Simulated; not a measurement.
# Simulated STM of Fe monolayer on V(100), started antiferromagnetic, part 2 of 4

What would an STM show on Fe monolayer on V(100), started antiferromagnetic at several biases?

Plane-wave DFT, PBE, built-in PAW (the session's first sound run).

So far, work function, upper face (eV): step 2 (relaxing the slab) 4.13.

In doubt: warnings of the run leave room for a lower electronic state, so energies may not be the lowest and differences between runs may mislead.

## Step 3: Band densities for the images

This step: plane-wave DFT, PBE, built-in PAW; Tersoff-Hamann images.

In the Tersoff-Hamann model the current follows the density of the states between the Fermi level and the bias, at the tip's place. That density is a faint tail, so the mesh is dense, empty bands are added and converged tightly, and narrow windows give the spectrum.

File input.yaml:

```yaml
crystal:
  lattice:
    - [4.2709249584, 0.0, 0.0]
    - [0.0, 4.2709249584, 0.0]
    - [0.0, 0.0, 24.4256470588]
  atoms:
    - { symbol: V, position: [0.0, 0.5, 0.3479948752] }
    - { symbol: V, position: [0.5, 0.0, 0.3479948752] }
    - { symbol: V, position: [0.0, 0.0, 0.4098151413] }
    - { symbol: V, position: [0.5, 0.5, 0.4098151413] }
    - { symbol: V, position: [0.0, 0.5, 0.4690059831] }
    - { symbol: V, position: [0.5, 0.0, 0.4690059831] }
    - { symbol: V, position: [0.0, 0.0, 0.529196768] }
    - { symbol: V, position: [0.5, 0.5, 0.5291949852] }
    - { symbol: V, position: [0.0, 0.5, 0.5930190112] }
    - { symbol: V, position: [0.5, 0.0, 0.5930190112] }
    - { symbol: Fe, position: [0.0, 0.0, 0.6388722532], spin: 3.0 }
    - { symbol: Fe, position: [0.5, 0.5, 0.638871407], spin: -3.0 }
magnetization:
  spin_polarized: true
kpoints:
  mp_grid: { grid: [14, 14, 1] }
hamiltonian:
  xc: pbe
scf:
  occupations: { method: fermi_dirac, width: 0.05 }
  convergence: { dr2_threshold: 1.0e-09 }
  n_extra_bands: 25
efield:
  axis: 3
  dipole_correction: true
  ramp_position: 0.97
  ramp_width: 0.06
output:
  band_densities:
    - { e_range: [-0.05, 0] }
    - { e_range: [-0.4, 0] }
    - { e_range: [-1.2, 0] }
    - { e_range: [0, 0.05] }
    - { e_range: [0, 0.4] }
    - { e_range: [0, 1.2] }
    - { e_range: [-2.0, -1.8] }
    - { e_range: [-1.8, -1.6] }
    - { e_range: [-1.6, -1.4] }
    - { e_range: [-1.4, -1.2] }
    - { e_range: [-1.2, -1.0] }
    - { e_range: [-1.0, -0.8] }
    - { e_range: [-0.8, -0.6] }
    - { e_range: [-0.6, -0.4] }
    - { e_range: [-0.4, -0.2] }
    - { e_range: [-0.2, 0.0] }
    - { e_range: [0.0, 0.2] }
    - { e_range: [0.2, 0.4] }
    - { e_range: [0.4, 0.6] }
    - { e_range: [0.6, 0.8] }
    - { e_range: [0.8, 1.0] }
    - { e_range: [1.0, 1.2] }
    - { e_range: [1.2, 1.4] }
    - { e_range: [1.4, 1.6] }
    - { e_range: [1.6, 1.8] }
    - { e_range: [1.8, 2.0] }
  band_residual_tolerance: 0.0001
  dos: { projected: true, e_range: [-5, 4] }
  write_potential: true
  write_density: true
  volumetric_format: npy
```

The run is started by

```sh
$ dft run input.yaml --threads 4 --pin off --max-ram 6144MiB --backend cpu --events-out ev --progress --plain --runs-dir out
```

Numbers of over 12 decimals in the logs are rounded to 6 here.

The log of the run:

```text
[...]
Crystal: 12 atoms, lattice volume = 445.543 Å³
Basis set: ecut = 420 eV, 8665 PW (Γ)
Bands: 106, of which v1, the nominal top of the filled ones, is band 81 counted from 1 (80 counted from 0)
Symmetry: 8 space group operations
k-points: 36 of 196
[...]
Starting moments: Σ|m| = 6 μB on 2 of 12 sites
[...]
SCF iter   1: F=—  HF=-38094.572323 eV  |F-HF|=—  |Δ(HF+E_count)|=         —  Δρ=4.99e-2 (↑4.99e-2 ↓4.99e-2)  dr2=2.47e2  dr2_m=2.01e0  M=0.000 μB ∫|m|=4.549 μB  β_m=0.30  ethr=3.10e-3  p=-0.000 e·Å  D=-1.79e-6 V/Å  ΔV_dip=0.00 eV  dr2_dipole=6.73e0  V_vac-E_F(+/−)=9.08/9.08 eV  ⟨swp⟩=8.6  Hψ=35717  notcnv=0  defer=17
[...]
SCF iter  38: F=-38079.397712 eV  HF=-38079.397712 eV  |F-HF|=1.09e-10  |Δ(HF+E_count)|=  6.91e-10  Δρ=2.59e-7 (↑2.22e-7 ↓2.59e-7)  dr2=1.78e-10  dr2_m=1.98e-10  M=-0.001 μB ∫|m|=3.233 μB  ethr=1.00e-12  p=-0.023 e·Å  D=-9.48e-3 V/Å  ΔV_dip=0.23 eV  dr2_dipole=6.48e-12  V_vac-E_F(+/−)=4.10/3.87 eV  ⟨swp⟩=17.2  Hψ=34238  notcnv=0
SCF 1 converged in 38 iterations: F = -38079.397712 eV  dr2 = 1.78e-10
[...]
Following the negative reading down, search 1: the free energy F (with its fill's electron-count term) along its direction. At the converged state itself: F - F(close) = +2.183e-11 eV
  point 1 (+, 4.0e-4 eV away): F - F(close) = +1.387e-5 eV
  point 2 (+, 1.6e-3 eV away): F - F(close) = +5.580e-5 eV
  point 3 (+, 6.4e-3 eV away): F - F(close) = +2.190e-4 eV
  point 4 (-, 4.0e-4 eV away): F - F(close) = +1.428e-5 eV
  point 5 (-, 1.6e-3 eV away): F - F(close) = +5.745e-5 eV
  point 6 (-, 6.4e-3 eV away): F - F(close) = +2.326e-4 eV
The result is that of the SCF whose close was followed: no lower state was reached; 0 iterations were spent on what was left
Symmetry: 4 space group operations
k-points: 64 of 196
[...]
SCF iter   1: F=—  HF=-38079.397712 eV  |F-HF|=—  |Δ(HF+E_count)|=         —  Δρ=2.59e-7 (↑2.21e-7 ↓2.59e-7)  dr2=1.73e-10  dr2_m=1.98e-10  M=-0.001 μB ∫|m|=3.233 μB  ethr=1.00e-12  p=-0.023 e·Å  D=-9.48e-3 V/Å  ΔV_dip=0.23 eV  dr2_dipole=6.37e-12  V_vac-E_F(+/−)=4.10/3.87 eV  ⟨swp⟩=1.7  Hψ=55372  notcnv=0
efield: sawtooth ramp at fractional position 0.9700 (kept from the solve that this one continues, or follows in the run), width 0.0600; the density the first Hamiltonian is built on has a dipole p = -0.023 e·Å; the dipole correction subtracts the counter field D = -9.48e-3 V/Å, which shifts the + side's vacuum level by +0.23 eV against the − side's; the planar-averaged density in the ramp window peaks in size at 1.2e-5 e/Å³
[...]
SCF iter   2: F=—  HF=-38079.397712 eV  |F-HF|=—  |Δ(HF+E_count)|=   9.44e-9  Δρ=3.46e-6 (↑3.46e-6 ↓3.22e-6)  dr2=9.64e-7  dr2_m=8.60e-10  M=-0.001 μB ∫|m|=3.233 μB  β_m=0.30  ethr=1.00e-12  p=-0.023 e·Å  D=-9.49e-3 V/Å  ΔV_dip=0.23 eV  dr2_dipole=3.93e-7  V_vac-E_F(+/−)=4.10/3.87 eV  ⟨swp⟩=5.0  Hψ=34694  notcnv=0
[...]
SCF iter   5: F=-38079.397712 eV  HF=-38079.397712 eV  |F-HF|=7.66e-9  |Δ(HF+E_count)|=   2.55e-9  Δρ=3.10e-7 (↑1.93e-7 ↓3.10e-7)  dr2=8.55e-10  dr2_m=2.01e-10  M=-0.001 μB ∫|m|=3.233 μB  ethr=1.00e-12  p=-0.023 e·Å  D=-9.48e-3 V/Å  ΔV_dip=0.23 eV  dr2_dipole=1.01e-10  V_vac-E_F(+/−)=4.10/3.87 eV  ⟨swp⟩=2.0  Hψ=37480  notcnv=0
SCF 2 converged in 5 iterations: F = -38079.397712 eV  dr2 = 8.55e-10
at 2 of the mixer's solves, the last at iteration 21, it left a direction of its history that read negative out of its fit and stepped the other way along it
[...]
NSCF: frozen V_eff on 36 k-points
[...]
SCF converged after 38 iterations
Magnetization: -0.0014 μB (80.9993 up, 81.0007 down)
Absolute magnetization: 3.2640 μB (∫|ρ↑−ρ↓|, with the PAW one-centre terms)
[...]
Per-site moments (μB) at R_I (Å): [(-0.00126398, 1.078851), (-0.00126398, 1.078851), (-0.016812, 1.063775), (0.017573, 1.063775), (0.000187184, 1.063775), (0.000187184, 1.063775), (0.240500, 1.069456), (-0.240478, 1.069446), (-3.968682967868936e-5, 0.994676), (-3.9686829678450894e-5, 0.994676), (1.064445, 0.994680), (-1.063907, 0.994676)]
Free energy (F): -38079.397712 eV
[...]
Internal energy: -38079.239584 eV  (E = F + TS)
E sigma→0 (E₀):  -38079.318648 eV
Entropy (-TS):   -0.158128 eV (-13.177 meV/atom)
Fermi energy:    3.550151 eV
Dipole field:    D = -0.009486 V/Å  (p = -0.023357 e·Å, saw-weighted, corrected)
Work function:   Φ+ = 4.0993 eV   Φ− = 3.8676 eV
[...]
--- Band table (eV; the first three rows and the last of 72) ---
  k-point 0 ↑: bands = [... 77 lower, 3.4135, 3.5391, 3.7633, 3.7633, 3.8086, 3.8086, 3.8768, 3.8944, ... 21 higher]
  k-point 1 ↑: bands = [... 77 lower, 3.3812, 3.5160, 3.6750, 3.7520, 3.7706, 3.8218, 3.8501, 3.8848, ... 21 higher]
  k-point 2 ↑: bands = [... 77 lower, 3.2747, 3.4200, 3.5754, 3.6091, 3.6745, 3.8097, 3.8169, 3.8723, ... 21 higher]
  k-point 35 ↓: bands = [... 77 lower, 3.6008, 3.6714, 3.6783, 3.7049, 3.7049, 3.8491, 3.8491, 4.1175, ... 21 higher]
--- Band densities, each state counted as filled ---
  window                                       electrons  max residual (eV)  cut levels
  e_range: [-0.05, 0]                0.617347 + 0.596939             3.1e-6           0
  e_range: [-0.4, 0]                 3.484694 + 3.484694             3.1e-6           0
  e_range: [-1.2, 0]               12.683673 + 12.683673             3.1e-6           0
  e_range: [0, 0.05]                 0.443878 + 0.443878             3.7e-6           0
  e_range: [0, 0.4]                  4.438776 + 4.438776             8.3e-6           0
  e_range: [0, 1.2]                  8.959184 + 8.959184             4.1e-5           0
  e_range: [-2, -1.8]                2.285714 + 2.285714             2.9e-6           0
  e_range: [-1.8, -1.6]              1.596939 + 1.596939             2.8e-6           0
  e_range: [-1.6, -1.4]              2.122449 + 2.122449             2.6e-6           0
  e_range: [-1.4, -1.2]              2.178571 + 2.178571             2.3e-6           0
  e_range: [-1.2, -1]                1.943878 + 1.943878             2.6e-6           0
  e_range: [-1, -0.8]                2.724490 + 2.724490             2.9e-6           0
  e_range: [-0.8, -0.6]              1.989796 + 1.989796             2.4e-6           0
  e_range: [-0.6, -0.4]              2.540816 + 2.540816             2.8e-6           0
  e_range: [-0.4, -0.2]              1.596939 + 1.596939             2.4e-6           0
  e_range: [-0.2, 0]                 1.887755 + 1.887755             3.1e-6           0
  e_range: [0, 0.2]                  1.688776 + 1.729592             5.1e-6           0
  e_range: [0.2, 0.4]                2.750000 + 2.709184             8.3e-6           0
  e_range: [0.4, 0.6]                1.382653 + 1.382653             3.9e-5           0
  e_range: [0.6, 0.8]                1.270408 + 1.270408             4.0e-5           0
  e_range: [0.8, 1]                  1.035714 + 1.035714             4.1e-5           0
  e_range: [1, 1.2]                  0.831633 + 0.831633             3.9e-5           0
  e_range: [1.2, 1.4]                2.428571 + 2.428571             4.9e-5           0
  e_range: [1.4, 1.6]                2.765306 + 2.765306             4.2e-5           0
  e_range: [1.6, 1.8]                1.760204 + 1.801020             3.3e-5           0
  e_range: [1.8, 2]                  2.413265 + 2.372449             4.7e-6           0
```

Elapsed: 12 min, on 4 threads of Intel Xeon 6975P-C (Granite Rapids), shared host; peak memory 4 GiB.

Numbers from this step:

- energy at zero smearing: -38079.3186 eV
- total moment: 0 μB
- work function, upper face: 4.099 eV
- work function, lower face: 3.868 eV
- dipole along the normal: -0.02336 e·Å
- decay constant at -0.05 V: 1.078 Å⁻¹
- decay constant at -0.4 V: 1.060 Å⁻¹
- decay constant at -1.2 V: 1.102 Å⁻¹
- decay constant at +0.05 V: 1.185 Å⁻¹
- decay constant at +0.4 V: 1.019 Å⁻¹
- decay constant at +1.2 V: 1.026 Å⁻¹
- step between the vacuum levels: 0.2317 eV

Tip height over the top atom over a1 and a2. Constant current at the density 1.422e-05 e/Å^3, sample bias +0.05 V.

Values in Å, 12 rows by 16 columns, each cell a mean:
```
2.85 2.87 2.92 2.97 3.01 3.04 3.06 3.07 3.07 3.06 3.05 3.03 3.00 2.95 2.90 2.86
2.91 2.93 2.96 2.99 3.02 3.04 3.05 3.05 3.05 3.05 3.04 3.03 3.01 2.98 2.94 2.92
2.98 2.99 3.01 3.02 3.03 3.03 3.02 3.02 3.01 3.02 3.02 3.03 3.02 3.01 3.00 2.99
3.03 3.03 3.03 3.03 3.02 3.00 2.98 2.96 2.96 2.97 2.99 3.01 3.02 3.03 3.03 3.03
3.06 3.06 3.05 3.03 3.00 2.96 2.92 2.89 2.88 2.90 2.94 2.98 3.02 3.04 3.05 3.06
3.07 3.07 3.05 3.03 2.99 2.94 2.89 2.84 2.83 2.86 2.91 2.97 3.01 3.04 3.06 3.07
3.07 3.06 3.05 3.03 3.00 2.95 2.90 2.86 2.85 2.87 2.92 2.97 3.01 3.04 3.06 3.07
3.05 3.05 3.04 3.03 3.01 2.98 2.94 2.92 2.91 2.93 2.96 2.99 3.02 3.04 3.05 3.05
3.01 3.02 3.02 3.03 3.02 3.01 3.00 2.99 2.98 2.99 3.01 3.02 3.03 3.03 3.02 3.02
2.96 2.97 2.99 3.01 3.02 3.03 3.03 3.03 3.03 3.03 3.03 3.03 3.02 3.00 2.98 2.96
2.88 2.90 2.94 2.98 3.02 3.04 3.05 3.06 3.06 3.06 3.05 3.03 3.00 2.97 2.92 2.89
2.83 2.86 2.91 2.97 3.01 3.04 3.06 3.07 3.07 3.07 3.05 3.03 2.99 2.94 2.89 2.84
```
Columns: a1 from 0 to 0.967; rows upwards: a2 from 0 to 0.967.

Tip height over the top atom over a1 and a2. Constant current at the density 1.247e-07 e/Å^3, sample bias +0.05 V, tip polarisation 0.4 along the up spin.

Ten even steps from '0' (4.89 Å) to '9' (5.04 Å), each cell a mean:
```
667777888999999999999988877776
777777888899999999999888877777
777777888888888888888888877777
777777787777777777777778777777
888888777777666666677777788888
888888777666555555566677788888
999888776554443334445567788899
999988766543322222334566788999
999988765433211111233456788999
999988765432100000123456788999
999988765432100000123456788999
999988765432100000123456788999
999988765432211011223456788999
999988765543222222234556788999
999888776554433333445567788899
888888776665554445556667788888
888888777766666666666777788888
887887777777777777777777778878
777777888888888888888888877777
777777888889999999998888877777
667777888999999999999988877776
666777888999999999999988877766
```
Columns: a1 from 0 to 0.967; rows upwards: a2 from 0 to 0.967.

Tip height over the top atom over a1 and a2. Constant current at the density 3.895e-07 e/Å^3, sample bias -0.05 V.

Values in Å, 12 rows by 16 columns, each cell a mean:
```
5.007 5.006 5.004 5.002 4.999 4.997 4.994 4.992 4.992 4.993 4.995 4.998 5.001 5.003 5.005 5.006
5.005 5.004 5.003 5.001 5.000 4.998 4.997 4.995 4.995 4.996 4.997 4.999 5.001 5.002 5.003 5.005
5.001 5.001 5.001 5.000 5.000 5.000 5.000 4.999 4.999 4.999 5.000 5.000 5.000 5.001 5.001 5.001
4.997 4.998 4.999 4.999 5.000 5.001 5.002 5.003 5.003 5.002 5.002 5.001 5.000 4.999 4.998 4.998
4.994 4.995 4.996 4.999 5.001 5.003 5.004 5.006 5.006 5.005 5.004 5.002 5.000 4.998 4.996 4.994
4.992 4.993 4.995 4.998 5.001 5.004 5.006 5.007 5.007 5.006 5.005 5.003 5.000 4.997 4.994 4.992
4.992 4.993 4.995 4.998 5.001 5.003 5.005 5.007 5.007 5.006 5.005 5.002 5.000 4.997 4.994 4.992
4.995 4.996 4.997 4.999 5.001 5.002 5.004 5.005 5.005 5.004 5.003 5.002 5.000 4.998 4.997 4.995
4.999 4.999 5.000 5.000 5.000 5.001 5.001 5.001 5.001 5.001 5.001 5.000 5.000 5.000 5.000 4.999
5.003 5.002 5.002 5.001 5.000 4.999 4.998 4.998 4.997 4.998 4.999 4.999 5.000 5.001 5.002 5.002
5.006 5.005 5.004 5.002 5.000 4.998 4.996 4.994 4.994 4.995 4.996 4.999 5.001 5.003 5.004 5.005
5.007 5.006 5.005 5.002 4.999 4.997 4.994 4.992 4.992 4.993 4.995 4.998 5.001 5.003 5.006 5.007
```
Columns: a1 from 0 to 0.967; rows upwards: a2 from 0 to 0.967.

Tip height over the top atom over a1 and a2. Constant current at the density 3.896e-07 e/Å^3, sample bias -0.05 V, tip polarisation 0.4 along the up spin.

Values in Å, 12 rows by 16 columns, each cell a mean:
```
5.038 5.035 5.030 5.022 5.013 5.005 4.997 4.992 4.991 4.994 5.000 5.009 5.018 5.026 5.033 5.037
5.032 5.029 5.024 5.017 5.009 5.001 4.994 4.990 4.989 4.991 4.997 5.005 5.013 5.021 5.027 5.031
5.020 5.018 5.014 5.008 5.001 4.994 4.988 4.985 4.984 4.986 4.991 4.997 5.004 5.011 5.016 5.020
5.009 5.007 5.004 4.998 4.993 4.987 4.982 4.979 4.979 4.980 4.984 4.990 4.995 5.001 5.005 5.008
4.997 4.996 4.994 4.990 4.985 4.981 4.977 4.974 4.974 4.975 4.978 4.983 4.987 4.992 4.995 4.997
4.992 4.991 4.989 4.986 4.982 4.978 4.974 4.972 4.971 4.973 4.976 4.979 4.984 4.987 4.990 4.992
4.994 4.992 4.990 4.987 4.983 4.978 4.975 4.973 4.972 4.973 4.976 4.980 4.985 4.989 4.991 4.993
5.001 5.000 4.997 4.993 4.988 4.983 4.979 4.976 4.975 4.977 4.980 4.985 4.990 4.995 4.999 5.001
5.014 5.012 5.008 5.002 4.996 4.990 4.985 4.982 4.981 4.983 4.987 4.993 4.999 5.005 5.010 5.013
5.025 5.023 5.018 5.012 5.004 4.997 4.991 4.987 4.986 4.988 4.994 5.000 5.008 5.015 5.021 5.024
5.035 5.032 5.027 5.020 5.011 5.003 4.996 4.991 4.990 4.993 4.999 5.007 5.015 5.023 5.030 5.034
5.039 5.036 5.031 5.023 5.015 5.006 4.998 4.993 4.991 4.995 5.001 5.010 5.019 5.027 5.034 5.038
```
Columns: a1 from 0 to 0.967; rows upwards: a2 from 0 to 0.967.

Density over a1 and a2. Constant height 5 Å over the top atom, sample bias +0.4 V.

Ten even steps from '0' (8.62 × 1e-6 e/Å³) to '9' (8.91 × 1e-6 e/Å³), each cell a mean:
```
999887654321100000112345678899
998877654332110001123345677889
888776554432221112223445567788
777665554433333333333445556677
665555544444444444444444555556
444444444455555555555444444444
333334444556667776665544443333
222233445566778887766554433222
111123345677889998877654332111
000122345678899999887654322100
000112345678999999987654321100
000112345678899999887654321100
001123345677889998877654332110
112223445567788888776554432221
333333445556677777665554433333
444444444555556665555544444444
555555444444444444444444455555
776665554443333333334445556667
887766554433222222233445566778
998877654332111111123345677889
999887654322100000122345678899
999987654321100000112345678999
```
Columns: a1 from 0 to 0.967; rows upwards: a2 from 0 to 0.967.

Table of local density of states 4 A over the top atom by energy, zero at the Fermi level; values in e/(Å³ eV):

| energy (eV) | mean over the cell | over the first top atom | over the second top atom | over Fe (atom 11) | over V (atom 9) |
| --- | --- | --- | --- | --- | --- |
| -1.90 | 7.5e-6 | 5.9e-6 | 5.9e-6 | 5.9e-6 | 9.1e-6 |
| -1.70 | 7.1e-6 | 7.7e-6 | 7.7e-6 | 7.7e-6 | 6.6e-6 |
| -1.50 | 1.2e-5 | 1.2e-5 | 1.2e-5 | 1.2e-5 | 1.2e-5 |
| -1.30 | 2.4e-5 | 2.2e-5 | 2.2e-5 | 2.2e-5 | 2.6e-5 |
| -1.10 | 1.5e-5 | 1.4e-5 | 1.4e-5 | 1.4e-5 | 1.6e-5 |
| -0.90 | 4.1e-5 | 4.1e-5 | 4.1e-5 | 4.1e-5 | 4.1e-5 |
| -0.70 | 4.2e-5 | 4.4e-5 | 4.4e-5 | 4.4e-5 | 4.1e-5 |
| -0.50 | 3.1e-5 | 2.9e-5 | 2.9e-5 | 2.9e-5 | 3.2e-5 |
| -0.30 | 3.6e-5 | 3.6e-5 | 3.6e-5 | 3.6e-5 | 3.5e-5 |
| -0.10 | 5.6e-5 | 5.8e-5 | 5.8e-5 | 5.8e-5 | 5.4e-5 |
| -0.03 | 6.9e-5 | 7.2e-5 | 7.2e-5 | 7.2e-5 | 6.6e-5 |
| 0.03 | 2.6e-5 | 2.1e-5 | 2.1e-5 | 2.1e-5 | 3.0e-5 |
| 0.10 | 6.1e-5 | 6.2e-5 | 6.2e-5 | 6.2e-5 | 5.9e-5 |
| 0.30 | 2.9e-4 | 3.0e-4 | 3.0e-4 | 3.0e-4 | 2.7e-4 |
| 0.50 | 1.0e-4 | 1.1e-4 | 1.1e-4 | 1.1e-4 | 9.8e-5 |
| 0.70 | 1.5e-4 | 1.6e-4 | 1.6e-4 | 1.6e-4 | 1.4e-4 |
| 0.90 | 1.3e-4 | 1.4e-4 | 1.4e-4 | 1.4e-4 | 1.2e-4 |
| 1.10 | 3.9e-5 | 4.4e-5 | 4.4e-5 | 4.4e-5 | 3.3e-5 |
| 1.30 | 3.9e-5 | 5.3e-5 | 5.3e-5 | 5.3e-5 | 2.4e-5 |
| 1.50 | 7.3e-5 | 9.2e-5 | 9.2e-5 | 9.2e-5 | 5.4e-5 |
| 1.70 | 3.0e-5 | 3.4e-5 | 3.4e-5 | 3.4e-5 | 2.5e-5 |
| 1.90 | 8.9e-5 | 9.5e-5 | 9.6e-5 | 9.5e-5 | 8.4e-5 |

Spin polarisation of the vacuum states at 4 A against energy, zero at the Fermi level:

| energy (eV) | mean over the cell | over the first top atom | over the second top atom | over Fe (atom 11) | over V (atom 9) |
| --- | --- | --- | --- | --- | --- |
| -1.90 | -2.2e-5 | -0.0395 | 0.0396 | -0.0395 | -7.4e-5 |
| -1.70 | 2.0e-4 | 0.420 | -0.419 | 0.420 | 1.5e-4 |
| -1.50 | 6.2e-4 | 0.503 | -0.502 | 0.503 | 6.7e-4 |
| -1.30 | -2.1e-4 | 0.209 | -0.209 | 0.209 | -1.8e-4 |
| -1.10 | -1.8e-4 | 0.0242 | -0.0246 | 0.0242 | -1.8e-4 |
| -0.90 | -2.3e-5 | 0.0315 | -0.0315 | 0.0315 | -2.7e-5 |
| -0.70 | -3.7e-5 | 0.100 | -0.100 | 0.100 | -4.7e-5 |
| -0.50 | -1.1e-4 | 0.261 | -0.262 | 0.261 | -4.6e-5 |
| -0.30 | -1.2e-4 | 0.213 | -0.213 | 0.213 | -1.6e-4 |
| -0.10 | -1.1e-4 | 0.219 | -0.219 | 0.219 | -1.2e-4 |
| -0.03 | 1.5e-4 | 0.301 | -0.301 | 0.301 | 2.0e-4 |
| 0.03 | 3.7e-4 | 0.346 | -0.345 | 0.346 | 3.3e-4 |
| 0.10 | 0.00201 | 0.553 | -0.549 | 0.553 | 0.00216 |
| 0.30 | -2.2e-4 | 0.235 | -0.235 | 0.235 | -2.7e-4 |
| 0.50 | -1.4e-4 | 0.108 | -0.108 | 0.108 | -1.4e-4 |
| 0.70 | 2.9e-4 | -0.374 | 0.374 | -0.374 | 2.8e-4 |
| 0.90 | -5.4e-4 | -0.415 | 0.414 | -0.415 | -5.8e-4 |
| 1.10 | -1.4e-4 | 0.00539 | -0.00557 | 0.00539 | -2.0e-4 |
| 1.30 | -4.8e-4 | -0.670 | 0.670 | -0.670 | -6.9e-4 |
| 1.50 | 5.4e-6 | -0.754 | 0.754 | -0.754 | 9.4e-5 |
| 1.70 | -0.00521 | -0.408 | 0.401 | -0.408 | -0.00387 |
| 1.90 | 0.00137 | -0.0510 | 0.0544 | -0.0510 | 8.0e-4 |

States from 0 to 0.05 eV. Table of planar mean of the window's density by height over the top atom:

| height over the top atom (Å) | planar mean of the window's density (e/Å³) |
| --- | --- |
| 1.50 | 5.1e-4 |
| 1.75 | 2.8e-4 |
| 2.00 | 1.6e-4 |
| 2.25 | 8.6e-5 |
| 2.50 | 4.7e-5 |
| 2.75 | 2.6e-5 |
| 3.00 | 1.4e-5 |
| 3.25 | 7.8e-6 |
| 3.50 | 4.3e-6 |
| 3.75 | 2.4e-6 |
| 4.00 | 1.3e-6 |
| 4.25 | 7.2e-7 |
| 4.50 | 4.0e-7 |
| 4.75 | 2.2e-7 |
| 5.00 | 1.2e-7 |
| 5.25 | 7.0e-8 |
| 5.50 | 3.9e-8 |
| 5.75 | 2.2e-8 |
| 6.00 | 1.3e-8 |
| 6.25 | 7.3e-9 |
| 6.50 | 4.2e-9 |
| 6.75 | 2.5e-9 |
| 7.00 | 1.5e-9 |

[end of part 2 of 4]

[Logs are printed without paths, hosts, clocks, repeated set-up lines and the standing remarks that a program may print on its own settings, such as how far it seeks lower states.]

[Hosts, paths, dates, database ids (printed as entryN), source tags and the programs' standing remarks are cut or masked in the printed files.]
